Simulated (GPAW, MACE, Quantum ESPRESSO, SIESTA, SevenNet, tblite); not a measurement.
**Site energies of Ag in place of Cu in Σ5 (310)[001] symmetric tilt boundary in Cu with 8 % Sn, 0 of 6 solute atoms at the boundaries (72 atoms) across programs**

At which of several sites of Σ5 (310)[001] symmetric tilt boundary in Cu with 8 % Sn, 0 of 6 solute atoms at the boundaries (72 atoms) does Ag in place of Cu cost least, and do cheaper methods find the same site as plane waves?

Results are calculated, not measured.

In doubt: a PseudoDojo file used here is known to give poor structures and forces (SIESTA), which bears on pressures, cells, forces and phonons.

### 1. The cell

The cell holds 72 atoms (66 Cu and 6 Sn), with edges of 7.43, 5.88 and 21.73 Å. Recipe: Two grains of Cu, mirror images, two boundaries a cell, the joint chosen and relaxed with the MACE-MP-0b2 potential; the cell scaled by Vegard's rule for 6 Sn among 72 atoms, 0 of them put at random on the 24 sites nearest the other grain and the rest on the 24 sites farthest from it; atoms relaxed with that potential at fixed cell. Lattice constants are starting values near those of PBE. Then the atoms were relaxed with MACE MP-0b3 medium in the fixed cell. Regions: lower grain, 36 atoms; upper grain, 36 atoms.

### 2. The reference input

Quantum ESPRESSO 7.5: Kohn-Sham DFT, PBE, SSSP efficiency 1.3.0 pseudopotentials, plane waves. Its input, pw.in, for the unchanged cell:

```
&control
  calculation = 'scf'
  pseudo_dir = './pseudo'
  outdir = './tmp'
  disk_io = 'none'
  tprnfor = .true.
  tstress = .true.
/
&system
  ibrav = 0
  nat = 72
  ntyp = 2
  ecutwfc = 60
  ecutrho = 480
  nosym = .true.
  occupations = 'smearing'
  smearing = 'fd'
  degauss = 0.003675
/
&electrons
  conv_thr = 3.6e-07
  electron_maxstep = 100
  mixing_beta = 0.2
  mixing_mode = 'local-TF'
  diagonalization = 'david'
/
ATOMIC_SPECIES
Cu 63.546 Cu.upf
Sn 118.710 Sn.upf
CELL_PARAMETERS angstrom
7.43285 0.00000 0.00000
0.00000 5.87618 0.00000
0.00000 0.00000 21.72845
ATOMIC_POSITIONS crystal
Cu 0.98726 0.65474 0.99894
Cu 0.23434 0.95480 0.02557
Cu 0.98724 0.25634 0.05268
Cu 0.22476 0.56237 0.07673
[... 66 atom lines left out ...]
Cu 0.49604 0.83820 0.51393
Cu 0.74835 0.14147 0.50006
K_POINTS gamma
```

```console
$ OMP_NUM_THREADS=1 mpirun -np 4 pw.x -in pw.in > output.txt
```

It took 7.8 min on 4 MPI ranks of Intel Xeon Platinum 8259CL at 2.50GHz (Skylake/Cascade Lake), shared host; peak memory 4.5 GiB; 31 min of CPU time.

It converged with an r.m.s. force component of 0.11 eV/Å and a pressure of 0.12 GPa.

### 3. Programs and settings

The levels share the cells and solve them as single points, though not every level runs every cell. CPU time is summed over a level's finished runs, on a host shared with the other runs, so it is rough; the force column is the median over cells of the r.m.s. difference of force components from the reference.

| level | basis or training data | k-points | runs finished | CPU time | peak memory (GiB) | force difference (meV/Å) |
| --- | --- | --- | --- | --- | --- | --- |
| QE, PBE | plane waves, SSSP efficiency, 60/480 Ry | Γ | 6 of 6 | 3.1 h | 4.5 | reference |
| GPAW dzp, PBE | dzp orbitals, PAW, h 0.18 Å | Γ | 5 of 5 | - | - | 41 |
| SIESTA DZP, PBE | DZP orbitals, shift 0.01 Ry, mesh 500 Ry | Γ | 5 of 5 | - | - | 72 |
| tblite GFN1-xTB | tight binding with its own dispersion term | Γ | 5 of 5 | - | - | 347 |
| MACE MP-0b3 medium | trained on PBE(+U) plane-wave data | - | 6 of 6 | - | - | 111 |
| SevenNet 0 | trained on PBE(+U) plane-wave data | - | 6 of 6 | - | - | 109 |

The reference's own r.m.s. force component runs from 109 to 113 meV/Å over these cells. MACE MP-0b3 medium relaxed the atoms, so in the cells that it relaxed its own forces are small, and its entry isn't an independent test there.

### 4. The sites

Each changed cell was relaxed with MACE MP-0b3 medium before the single points. Neighbours are the site's nearest atoms before the change.

| site | nearest atoms | their mean distance (Å) | atoms within 6 Å | region | largest move on relaxing (Å) | longest force left in the reference (eV/Å) |
| --- | --- | --- | --- | --- | --- | --- |
| Cu60 | Cu8Sn2 | 2.62 | 62 | upper grain | 0.30 | 0.62 |
| Cu38 | Cu12 | 2.58 | 75 | lower grain | 0.10 | 0.69 |
| Cu16 | Cu10 | 2.54 | 71 | lower grain | 0.18 | 0.69 |
| Cu68 | Cu11Sn | 2.63 | 70 | upper grain | 0.17 | 0.66 |
| Cu63 | Cu8Sn2 | 2.61 | 65 | upper grain | 0.27 | 0.52 |

### 5. Site energies

All changed cells hold the same atoms, so within one level their energies compare with no chemical potential. Energies in eV, less that of Cu60, the reference's cheapest site; the last column is the largest deviation from the reference once each row's mean is taken off.

| level | Cu60 | Cu38 | Cu16 | Cu68 | Cu63 | cheapest | largest deviation |
| --- | --- | --- | --- | --- | --- | --- | --- |
| QE, PBE | 0.00 | 0.12 | 0.17 | 0.19 | 0.32 | Cu60 | - |
| GPAW dzp, PBE | 0.00 | -0.23 | -0.03 | 0.06 | 0.35 | Cu38 | 0.22 |
| SIESTA DZP, PBE | 0.00 | 0.01 | 0.17 | 0.11 | 0.31 | Cu60 | 0.07 |
| tblite GFN1-xTB | 0.00 | -0.66 | -0.49 | -0.36 | 0.04 | Cu38 | 0.46 |
| MACE MP-0b3 medium | 0.00 | 0.26 | 0.20 | 0.17 | 0.19 | Cu60 | 0.14 |
| SevenNet 0 | 0.00 | 0.17 | 0.25 | 0.14 | 0.15 | Cu60 | 0.16 |

### 6. Findings

In the reference the cheapest site is Cu60 (Cu8Sn2, upper grain) and the dearest Cu63 (Cu8Sn2, upper grain), 0.32 eV higher. 3 of the 5 other levels pick the same cheapest site; GPAW dzp, PBE picks Cu38 and tblite GFN1-xTB picks Cu38. SIESTA DZP, PBE follows the reference most closely (0.07 eV at worst) and tblite GFN1-xTB least (0.46 eV).

The other programs at PBE deviate by 0.22 eV at most, the learned potentials by 0.14 to 0.16 eV.

Caveats: The geometries are those of MACE MP-0b3 medium; forces of up to 0.69 eV/Å remain in the reference, so relaxing in DFT would lower the energies, by amounts that can differ from site to site and can change the order. For MACE MP-0b3 medium alone these are relaxed energies. Defects interact with their periodic images. Only 5 of the 66 Cu sites are compared. Learned potentials don't solve for electrons, so the charge or spin state of a defect can't be set in them. The cell is under 6 Å thick along one periodic direction, so every atom has periodic images of itself close by, which move with it. The reference samples only Γ, in a cell whose shortest periodic width is 6 Å. The reference isn't exact: its cutoffs and mesh weren't converged further here. SIESTA's automatically made basis is far from complete, and its potentials were converted by us (checked for H, C, O, Si, Ge and Ca alone). The learned potentials mimic data converged in k, so the sampling error of the reference's coarse mesh counts against them here, while programs on the same mesh share it. Spin–orbit coupling is left out. The reference has no spin polarisation, so local moments can't form. Where levels are smeared, the DFT runs use Fermi–Dirac occupations at 580 K (0.05 eV), and energies are free energies.

[Logs are printed without paths, hosts, clocks, repeated set-up lines and the standing remarks that a program may print on its own settings, such as how far it seeks lower states.]

[Hosts, paths, dates, database ids (printed as entryN), source tags and the programs' standing remarks are cut or masked in the printed files.]
